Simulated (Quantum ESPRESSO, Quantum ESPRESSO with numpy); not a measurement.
**Zn4Se3S (ordered alloy, x = 0.75, cubic ordering, run in its primitive cell, cell built by hand): band edges, effective masses and transport**

How do electrons and holes move in Zn4Se3S (ordered alloy, x = 0.75, cubic ordering, run in its primitive cell, cell built by hand)? Find the band edges, their curvature and the transport coefficients against doping.

Method: DFT PBEsol, scalar-relativistic, plane waves, GBRV ultrasoft pseudopotentials, in Quantum ESPRESSO 7.5.

Most raw output is cut from this account.

The structure was built from a prototype and need not be the compound's stable phase.

## Step 1: The starting structure

The structure is cubic, space group P-43m (No. 215). Conventional cell: a = 5.604 Å, b = 5.604 Å, c = 5.604 Å, α = 90.00°, β = 90.00°, γ = 90.00°. Nearest to Se lie 4 Zn at 2.43 Å. Nearest to S lie 4 Zn at 2.43 Å. Zn has 3 Se at 2.43 Å and 1 S at 2.43 Å nearest. Farther neighbours and most contacts between anions are not listed.

## Step 2: A first look on a coarse mesh

A coarse mesh with broad smearing shows cheaply whether there is a gap and how far the cell is from rest. The later settings follow from it.

File probe.in:

```
 &control
    calculation='scf',
    prefix='x',
    outdir='./tmp',
    pseudo_dir='./pseudo',
    tprnfor=.true.,
    tstress=.true.,
    verbosity='high',
 /
 &system
    ibrav=0,
    nat=8,
    ntyp=3,
    ecutwfc=45.0,
    ecutrho=270.0,
    occupations='smearing',
    smearing='gaussian',
    degauss=0.01,
 /
 &electrons
    conv_thr=1.0d-07,
    mixing_beta=0.7,
    electron_maxstep=100,
 /
ATOMIC_SPECIES
 Se     78.9710  Se.upf
 S      32.0600  S.upf
 Zn     65.3800  Zn.upf
CELL_PARAMETERS angstrom
     5.603500000    0.000000000    0.000000000
     0.000000000    5.603500000    0.000000000
     0.000000000    0.000000000    5.603500000
ATOMIC_POSITIONS crystal
 Se     0.000000000   0.000000000   0.500000000
 Se     0.000000000   0.500000000   0.000000000
 Se     0.500000000   0.000000000   0.000000000
 S      0.500000000   0.500000000   0.500000000
 Zn     0.250000000   0.250000000   0.750000000
 Zn     0.250000000   0.750000000   0.250000000
 Zn     0.750000000   0.250000000   0.250000000
 Zn     0.750000000   0.750000000   0.750000000
K_POINTS automatic
 4 4 4 0 0 0
```

Run with:

```bash
OMP_NUM_THREADS=1 mpirun -n 4 pw.x -nk 4 -in probe.in > probe.out
```

The job ended after 33 s (4 MPI ranks of Arm Neoverse V1, shared host; peak memory 0.2 GiB).

Numbers from this step:

- free energy: -27201.7342 eV
- energy per atom: -3400.2168 eV
- volume per atom: 21.99 Å³
- pressure: -1.488 GPa
- gap on the ground-state mesh: 1.355 eV

Force by atom:

```csv
atom,x (eV/Å),y (eV/Å),z (eV/Å),size
Se1,0.000,0.000,0.000,0.000
Se2,0.000,0.000,0.000,0.000
Se3,0.000,0.000,0.000,0.000
S4,0.000,0.000,0.000,0.000
Zn5,0.318,0.318,-0.318,0.551
Zn6,0.318,-0.318,0.318,0.551
Zn7,-0.318,0.318,0.318,0.551
Zn8,-0.318,-0.318,-0.318,0.551
```

The cell starts stretched (-1.5 GPa), and the mesh shows a gap of 1.35 eV.

## Step 3: Relaxation

Gaps and masses hang on the geometry, which is therefore relaxed at this level first.

relax.in, as its differences from probe.in of step 2:

```diff
@@ -1,3 +1,3 @@
  &control
-    calculation='scf',
+    calculation='vc-relax',
     prefix='x',
@@ -7,3 +7,5 @@
     tstress=.true.,
-    verbosity='high',
+    forc_conv_thr=2.0d-05,
+    etot_conv_thr=1.0d-07,
+    nstep=40,
  /
@@ -15,10 +17,14 @@
     ecutrho=270.0,
-    occupations='smearing',
-    smearing='gaussian',
-    degauss=0.01,
+    occupations='fixed',
+    nbnd=54,
  /
  &electrons
-    conv_thr=1.0d-07,
+    conv_thr=1.0d-11,
     mixing_beta=0.7,
     electron_maxstep=100,
+ /
+ &ions
+ /
+ &cell
+    press_conv_thr=0.1,
  /
```

Run with:

```bash
OMP_NUM_THREADS=1 mpirun -n 4 pw.x -nk 4 -in relax.in > relax.out
```

Wall time 5.6 min (4 MPI ranks); peak memory 0.21 GiB.

The steps of the relaxation:

```csv
step,energy less that of the first step (eV),largest force (eV/Å),volume (Å³)
1,0.0000,0.5539,175.95
2,-0.0323,0.4711,174.73
3,-0.0669,0.3362,173.18
4,-0.0917,0.1124,171.30
5,-0.0937,0.0267,171.02
6,-0.0942,0.0087,171.26
7,-0.0945,0.0017,171.54
8,-0.0945,0.0003,171.72
9,-0.0945,0.0002,171.72
10,-0.0867,0.0001,171.72
```

```csv
"conventional cell, symmetrised",before,after,change
a (Å),5.604,5.558,-0.8 %
b (Å),5.604,5.558,-0.8 %
c (Å),5.604,5.558,-0.8 %
volume (Å³/atom),21.99,21.46,-2.4 %
```

The atoms that moved most (Å, as changes of fractional coordinates times the final cell):

```csv
atom,dx,dy,dz,length
Zn8,-0.038,-0.038,-0.038,0.065
Zn7,-0.038,0.038,0.038,0.065
Zn6,0.038,-0.038,0.038,0.065
Zn5,0.038,0.038,-0.038,0.065
```

Numbers from this step:

```yaml
free_energy: -27201.8209 eV
energy_per_atom: -3400.2276 eV
volume_per_atom: 21.46 Å³
pressure: 0.02900 GPa
gap_on_the_ground_state_mesh: 1.400 eV
```

The relaxation ends with a largest force of 5.3e-5 eV/Å.

## Step 4: Ground state

The self-consistent density of the unstrained cell, on which its band runs build.

File scf.in:

```
 &control
    calculation='scf',
    prefix='x',
    outdir='./tmp',
    pseudo_dir='./pseudo',
    tprnfor=.true.,
    tstress=.true.,
 /
 &system
    ibrav=0,
    nat=8,
    ntyp=3,
    ecutwfc=45.0,
    ecutrho=270.0,
    occupations='fixed',
    nbnd=54,
 /
 &electrons
    conv_thr=1.0d-12,
    mixing_beta=0.7,
    electron_maxstep=100,
 /
ATOMIC_SPECIES
 Se     78.9710  Se.upf
 S      32.0600  S.upf
 Zn     65.3800  Zn.upf
CELL_PARAMETERS angstrom
     5.558267475    0.000000000    0.000000000
     0.000000000    5.558267475    0.000000000
     0.000000000    0.000000000    5.558267475
ATOMIC_POSITIONS crystal
 Se     0.000000000   0.000000000   0.500000000
 Se     0.000000000   0.500000000   0.000000000
 Se     0.500000000   0.000000000   0.000000000
 S      0.500000000   0.500000000   0.500000000
 Zn     0.256778523   0.256778523   0.743221477
 Zn     0.256778523   0.743221477   0.256778523
 Zn     0.743221477   0.256778523   0.256778523
 Zn     0.743221477   0.743221477   0.743221477
K_POINTS automatic
 4 4 4 0 0 0
```

Run with:

```bash
OMP_NUM_THREADS=1 mpirun -n 4 pw.x -nk 4 -in scf.in > scf.out
```

Elapsed: 49 s, on 4 MPI ranks; peak memory 0.2 GiB; 3.3 min of CPU time.

Numbers from this step:

- pressure: 0.03 GPa

At this level the gap is 1.40 eV on the k-mesh of the self-consistent run, which can miss the band edges.

## Step 5: Bands over the whole zone

A mesh of 10×10×10 points at fixed density shows where the extrema lie and feeds the interpolation.

nscf.in, as its differences from scf.in of step 4:

```diff
@@ -1,3 +1,4 @@
  &control
-    calculation='scf',
+  verbosity = 'high'
+    calculation='nscf',
     prefix='x',
@@ -5,6 +6,5 @@
     pseudo_dir='./pseudo',
-    tprnfor=.true.,
-    tstress=.true.,
  /
  &system
+  nbnd = 66
     ibrav=0,
@@ -15,5 +15,6 @@
     occupations='fixed',
-    nbnd=54,
  /
  &electrons
+  diago_full_acc = .true.
+  diago_thr_init = 1.0d-9
     conv_thr=1.0d-12,
@@ -40,2 +41,2 @@
 K_POINTS automatic
- 4 4 4 0 0 0
+ 10 10 10 0 0 0
```

Run with:

```bash
OMP_NUM_THREADS=1 mpirun -n 4 pw.x -nk 4 -in nscf.in > nscf.out
```

Wall time 2.5 min (4 MPI ranks); peak memory 0.13 GiB; 10 min of CPU time.

This step gave:

* gap on the band mesh: 1.399 eV

## Step 6: Bands along a path

The levels are followed along a path through the zone.

A path through the symmetry points, for the eye.

bands.in, as its differences from nscf.in of step 5:

```diff
@@ -2,3 +2,3 @@
   verbosity = 'high'
-    calculation='nscf',
+    calculation='bands',
     prefix='x',
@@ -40,3 +40,12 @@
  Zn     0.743221477   0.743221477   0.743221477
-K_POINTS automatic
- 10 10 10 0 0 0
+K_POINTS crystal
+ 50
+   0.000000000  0.000000000  0.000000000 1
+   0.000000000  0.062500000  0.000000000 1
+   0.000000000  0.125000000  0.000000000 1
+   0.000000000  0.187500000  0.000000000 1
+   0.000000000  0.250000000  0.000000000 1
+   0.000000000  0.312500000  0.000000000 1
+   0.000000000  0.375000000  0.000000000 1
+   0.000000000  0.437500000  0.000000000 1
+      [... 42 more points cut here ...]
```

Run with:

```bash
OMP_NUM_THREADS=1 mpirun -n 4 pw.x -nk 4 -in bands.in > bands.out
```

The job ended after 2.3 min (4 MPI ranks; peak memory 0.13 GiB).

The electronic bands at the labelled points (eV, zero at the Fermi or highest occupied level of the dense run; v1 is the highest filled band, c1 the lowest empty one):

```csv
point,v4,v3,v2,v1,c1,c2,c3,c4
Γ,-2.22,0.00,0.00,0.00,1.40,2.74,2.74,3.12
halfway,-2.05,-1.29,-0.44,-0.44,2.77,3.11,3.71,3.72
X,-1.50,-1.50,-1.16,-1.16,3.85,3.88,3.99,4.18
halfway,-1.84,-1.69,-1.07,-0.86,4.13,4.32,4.65,4.76
M,-1.16,-1.16,-0.87,-0.72,4.13,4.13,4.38,4.38
halfway,-1.95,-1.89,-0.93,-0.21,3.14,3.55,3.98,4.20
Γ,-2.22,0.00,0.00,0.00,1.40,2.74,2.74,3.12
halfway,-1.78,-1.58,-0.48,-0.48,2.83,3.72,3.72,3.83
R,-0.80,-0.80,-0.68,-0.68,2.45,2.69,2.69,2.69
halfway,-1.29,-1.24,-1.12,-0.96,3.43,3.58,4.28,4.40
X,-1.50,-1.50,-1.16,-1.16,3.85,3.88,3.99,4.18
jump to R,-0.80,-0.80,-0.68,-0.68,2.45,2.69,2.69,2.69
halfway,-1.11,-1.11,-0.83,-0.70,3.26,3.53,3.56,3.56
M,-1.16,-1.16,-0.87,-0.72,4.13,4.13,4.38,4.38
```

The path shows a direct gap of 1.40 eV (valence top at Γ, conduction bottom at Γ).

## Step 7: Curvature at the band edges

Central differences along 13 directions give the curvature at each extremum. Two step lengths are used, which the caption names.

Edit bands.in of step 6 so:

```diff
@@ -41,11 +41,11 @@
 K_POINTS crystal
- 50
+ 106
    0.000000000  0.000000000  0.000000000 1
-   0.000000000  0.062500000  0.000000000 1
-   0.000000000  0.125000000  0.000000000 1
-   0.000000000  0.187500000  0.000000000 1
-   0.000000000  0.250000000  0.000000000 1
-   0.000000000  0.312500000  0.000000000 1
-   0.000000000  0.375000000  0.000000000 1
-   0.000000000  0.437500000  0.000000000 1
-      [... 42 more points cut here ...]
+   0.007077006  0.000000000  0.000000000 1
+   0.000000000  0.007077006  0.000000000 1
+   0.000000000  0.000000000  0.007077006 1
+   0.005004199  0.005004199  0.000000000 1
+   0.005004199 -0.005004199  0.000000000 1
+   0.005004199  0.000000000  0.005004199 1
+   0.005004199  0.000000000 -0.005004199 1
+      [... 98 more points cut here ...]
```

Wall time 4.2 min (4 MPI ranks); peak memory 0.13 GiB; 17 min of CPU time.

Numbers from this step:

```
gap                             : 1.399 eV
least direct gap at the extrema : 1.399 eV
```

Principal masses from central differences at 0.008 and 0.03 1/Å; none where several bands meet, where no mass tensor could be fitted or where the gap at the point is too small for a parabola; 0.04 and 0.08 1/Å away from Γ, extrapolated to zero step, since the plane-wave count jumps with k. Band extrema:

```csv
band,point,k1,k2,k3,valleys in the zone,degeneracy,E - E_VBM (eV),direct gap there (eV),m1 (m_e),m2 (m_e),m3 (m_e),DOS mass of one valley (m_e),conductivity mass (m_e),non-parabolicity (1/eV)
conduction,Γ,0,0,0,1,1,1.399,1.399,0.109,0.109,0.109,0.109,0.109,0.77
valence,Γ,0,0,0,1,3,0,1.399,-,-,-,-,-,-
```

Cartesian directions of the cell. Directional masses, by row:

```csv
band,point,branch from the edge,offset from the edge (eV),m along 100 (m_e),m along 010 (m_e),m along 001 (m_e),m along 110 (m_e),m along 101 (m_e),m along 011 (m_e),m along 111 (m_e)
conduction,Γ,1,0,0.109,0.109,0.109,0.109,0.109,0.109,0.109
valence,Γ,1,0,0.595,0.595,0.595,3.18,3.18,3.18,1.3
valence,Γ,2,0,0.595,0.595,0.595,0.595,0.595,0.595,1.3
valence,Γ,3,0,0.114,0.114,0.114,0.0984,0.0984,0.0984,0.0942
```

The band alignment (eV, zero at the valence-band maximum):

```csv
,energy (eV)
conduction Γ,1.40
valence Γ,0.00
valence Γ,0.00
valence Γ,0.00
```

The refined gap is 1.399 eV, within a few meV of the value on the ground-state mesh. The valence top is threefold here, which spin–orbit coupling would split.

## Step 8: Transport from the interpolated bands

Boltzmann transport with one relaxation time: doping only moves the chemical potential, and τ drops out of the Seebeck and Hall coefficients.

This step: DFT PBEsol, scalar-relativistic, plane waves, GBRV ultrasoft pseudopotentials (Quantum ESPRESSO with numpy post-processing).

Numbers from this step:

```yaml
hole_density_of_states_mass_at_300_k: 1.66 m_e, all valleys
electron_density_of_states_mass_at_300_k: 0.113 m_e, all valleys; rough where light
gap_used: 1.399 eV
```

Rigid bands, constant relaxation time; rows that the mesh does not resolve are left out; x, y and z agree. Transport, by row, the first 40 of 44 rows:

```csv
T (K),"doping (cm^-3, + holes)",mu - E_VBM (eV),S x (uV/K),sigma/tau x (1/(Ω m s)),kappa_e/tau x (W/(m K s)),S² sigma/tau x (W/(m K² s)),"R_H, B along z (cm³/C)",Lorenz number (1e-8 V²/K²),conductivity mass (m_e),minority/majority carriers,mean S with tau ~ 1/DOS (uV/K)
300,-1.00e21,2.667,-19.5,6.42e19,4.92e14,2.45e10,-0.00482,2.56,0.439,8.30e-47,24.1
300,-3.00e20,2.232,-14.3,2.88e19,2.06e14,5.91e9,-0.0197,2.38,0.294,5.70e-39,2
300,-1.00e20,1.898,-20.8,1.32e19,9.79e13,5.75e9,-0.0625,2.47,0.213,7.00e-33,-7.9
300,-3.00e19,1.662,-40.7,5.28e18,3.74e13,8.73e9,-0.208,2.36,0.16,2.20e-28,-12.9
300,-1.00e18,1.41,-218.6,2.33e17,1.33e12,1.11e10,-6.27,1.91,0.121,1.10e-22,-161.3
300,-1.00e17,1.342,-408.9,2.36e16,1.31e11,3.95e9,-62.8,1.85,0.119,1.50e-20,-349.8
300,1.00e17,0.1624,782.2,4.05e15,2.28e10,2.48e9,76.8,1.88,0.696,1.60e-20,714.3
300,1.00e18,0.1028,584,4.05e16,2.28e11,1.38e10,7.67,1.88,0.696,1.60e-22,516.4
300,3.00e18,0.0741,489.6,1.21e17,6.83e11,2.91e10,2.55,1.88,0.697,1.70e-23,422.8
300,1.00e19,0.0421,386.9,4.04e17,2.28e12,6.05e10,0.76,1.88,0.698,1.50e-24,322.7
300,3.00e19,0.0113,294.8,1.21e18,6.85e12,1.05e11,0.249,1.89,0.7,1.50e-25,237
300,1.00e20,-0.0282,198.1,4.01e18,2.35e13,1.57e11,0.0716,1.95,0.703,9.90e-27,153.2
300,3.00e20,-0.0797,121,1.19e19,7.62e13,1.75e11,0.0223,2.13,0.709,4.50e-28,84.3
300,1.00e21,-0.1795,62.4,3.93e19,2.66e14,1.53e11,0.0062,2.26,0.717,2.80e-30,45.2
600,-3.00e20,2.225,-27.3,2.84e19,4.15e14,2.11e10,-0.02,2.44,0.298,1.20e-19,3.5
600,-1.00e20,1.89,-43.1,1.31e19,1.87e14,2.43e10,-0.0625,2.37,0.215,2.40e-16,-10.2
600,-3.00e19,1.65,-78.8,5.11e18,6.78e13,3.17e10,-0.21,2.21,0.166,8.30e-14,-40.1
600,-1.00e19,1.514,-135.2,1.95e18,2.38e13,3.56e10,-0.632,2.04,0.145,3.40e-12,-95.6
600,-3.00e18,1.418,-220,6.24e17,7.12e12,3.02e10,-2.11,1.9,0.135,7.40e-11,-169
600,-1.00e18,1.35,-308.3,2.13e17,2.36e12,2.02e10,-6.32,1.85,0.133,8.30e-10,-252.7
600,-1.00e17,1.226,-503.8,2.15e16,2.35e11,5.45e9,-63.2,1.82,0.131,9.10e-8,-446
600,1.00e17,0.3874,874.4,3.97e15,4.42e10,3.03e9,67.5,1.85,0.71,9.20e-8,820.6
600,1.00e18,0.2683,676,3.97e16,4.42e11,1.81e10,6.75,1.85,0.71,9.20e-10,622.3
600,3.00e18,0.2113,581.4,1.19e17,1.32e12,4.02e10,2.25,1.86,0.71,1.00e-10,527.9
600,1.00e19,0.1485,478,3.97e17,4.42e12,9.06e10,0.673,1.86,0.71,9.10e-12,424.8
600,3.00e19,0.09,384.1,1.19e18,1.33e13,1.75e11,0.223,1.87,0.711,9.70e-13,331.9
600,1.00e20,0.0218,283,3.96e18,4.48e13,3.17e11,0.0661,1.89,0.712,7.80e-14,233.9
600,3.00e20,-0.0516,195.6,1.18e19,1.38e14,4.52e11,0.0214,1.95,0.716,6.30e-15,152
600,1.00e21,-0.1678,112.3,3.88e19,4.87e14,4.90e11,0.00598,2.09,0.725,2.00e-16,79.4
900,-3.00e20,2.212,-42.6,2.80e19,6.26e14,5.09e10,-0.0201,2.48,0.302,4.80e-13,6.5
900,-1.00e20,1.876,-64.8,1.28e19,2.66e14,5.39e10,-0.0631,2.3,0.22,1.10e-10,-16.5
900,-3.00e19,1.629,-114.1,4.87e18,9.22e13,6.35e10,-0.213,2.1,0.173,8.90e-9,-64.6
900,-1.00e19,1.48,-182.6,1.82e18,3.19e13,6.06e10,-0.639,1.95,0.155,1.80e-7,-132
900,-3.00e18,1.361,-274.7,5.73e17,9.63e12,4.33e10,-2.13,1.87,0.147,2.80e-6,-219.8
900,-1.00e18,1.267,-365.7,1.94e17,3.22e12,2.60e10,-6.4,1.84,0.145,2.80e-5,-308.8
900,-1.00e17,1.085,-561,1.96e16,3.63e11,6.18e9,-63.7,2.06,0.144,0.003,-504.3
900,1.00e17,0.6334,898.3,3.97e15,2.70e11,3.20e9,56.2,7.57,0.712,0.003,-1.3
900,1.00e18,0.455,729.1,3.90e16,6.64e11,2.07e10,6.27,1.89,0.723,3.00e-5,660.9
900,3.00e18,0.3696,634.7,1.17e17,1.94e12,4.71e10,2.09,1.84,0.723,3.30e-6,580.8
900,1.00e19,0.2758,531.2,3.90e17,6.43e12,1.10e11,0.627,1.83,0.723,3.00e-7,478.9
```

Mean of the diagonal. The Seebeck coefficient by p-type doping:

```csv
p-type doping (cm^-3),300 K (μV/K),600 K (μV/K),900 K (μV/K)
1.0e17,782,874,898
1.0e18,584,676,729
3.0e18,490,581,635
1.0e19,387,478,531
3.0e19,295,384,437
1.0e20,198,283,335
3.0e20,121,196,244
1.0e21,62.4,112,153
```

The density of states has structure finer than the step of the table below, so its rows give means over 0.2 eV, whole bins alone (the curve runs from -1.5 to 2.88 eV). Peaks (eV: height): -1.20: 6.82, -0.86: 5.95, -0.72: 8.81.

The density of states by energy, zero at the valence-band maximum; means over each step:

energy (eV), density of states (states/eV/cell) and a bar:
```
     -1.4       6.18 ##############################
     -1.2       5.72 ############################
     -1.0       4.85 ########################
     -0.8       5.48 ###########################
     -0.6       3.85 ###################
     -0.4       2.58 #############
     -0.2       1.55 ########
      0.0       0.32 ##
      0.2       0.00 
      0.4       0.00 
      0.6       0.00 
      0.8       0.00 
      1.0       0.00 
      1.2       0.00 
      1.4       0.01 
      1.6       0.03 
      1.8       0.05 
      2.0       0.09 
      2.2       0.13 #
      2.4       0.20 #
      2.6       0.43 ##
```

Settings: bands on 10×10×10 points, 416 star functions (5 a point), sums on 70×70×70; no shift of the gap.

The thermal density-of-states mass of electrons, 0.11 mₑ, agrees with 0.11 mₑ from the curvature and the valley count.

## Step 9: Summary of results

```json
{"gap": "1.399 eV, direct", "valence-band maximum": "Γ", "conduction-band minimum": "Γ", "electron masses (mₑ)": "0.109, 0.109, 0.109", "hole masses along [100], from the top branch down (mₑ)": "0.595, 0.595, 0.114", "hole masses along [111], from the top branch down (mₑ)": "1.3, 1.3, 0.0942", "Seebeck coefficient at 300 K, p-type 1e19 cm⁻³ (x, y, z)": "387, 387, 387 µV/K"}
```

In words: Zn4Se3S (ordered alloy, x = 0.75, cubic ordering, run in its primitive cell, cell built by hand) has a direct gap of 1.40 eV at this level, from Γ to Γ, with conductivity masses of 0.11 mₑ (from the curvature) for electrons and 0.70 mₑ (thermal average) for holes. The conduction valley is nearly isotropic. The valence top is 3-fold degenerate, so holes have several branches whose masses depend on direction. Spin–orbit coupling, left out here, would split a branch off, which lowers the hole density of states and the p-type Seebeck coefficient. At 1e20 cm⁻³ and 300 K the power factor over τ is larger for holes, by a factor of 27; equal relaxation times are assumed, which favours heavy bands. In a two-band k·p picture mₑ/m* = 1 + E_P/E_g, which gives a Kane energy of 11 eV: the mass scales with the gap, so a level that opens the gap makes the electrons heavier. Between 1e17 and 1e18 cm⁻³ the Seebeck coefficient of holes falls by 198 µV/K, the (k/e) ln 10 = 198 µV/K a decade of a non-degenerate gas. Semilocal functionals usually give gaps that are too small, and light masses that are too light along with them. Spin–orbit coupling is left out, which can shift and split bands of the heavier elements. One small ordered cell stands for the alloy; a random alloy has other splittings and another bowing.

[Launcher and loader lines and one remark on files are left out of these logs.]

[Logs are printed without paths, hosts, clocks, repeated set-up lines and the standing remarks that a program may print on its own settings, such as how far it seeks lower states.]

[Hosts, paths, dates, database ids (printed as entryN), source tags and the programs' standing remarks are cut or masked in the printed files.]
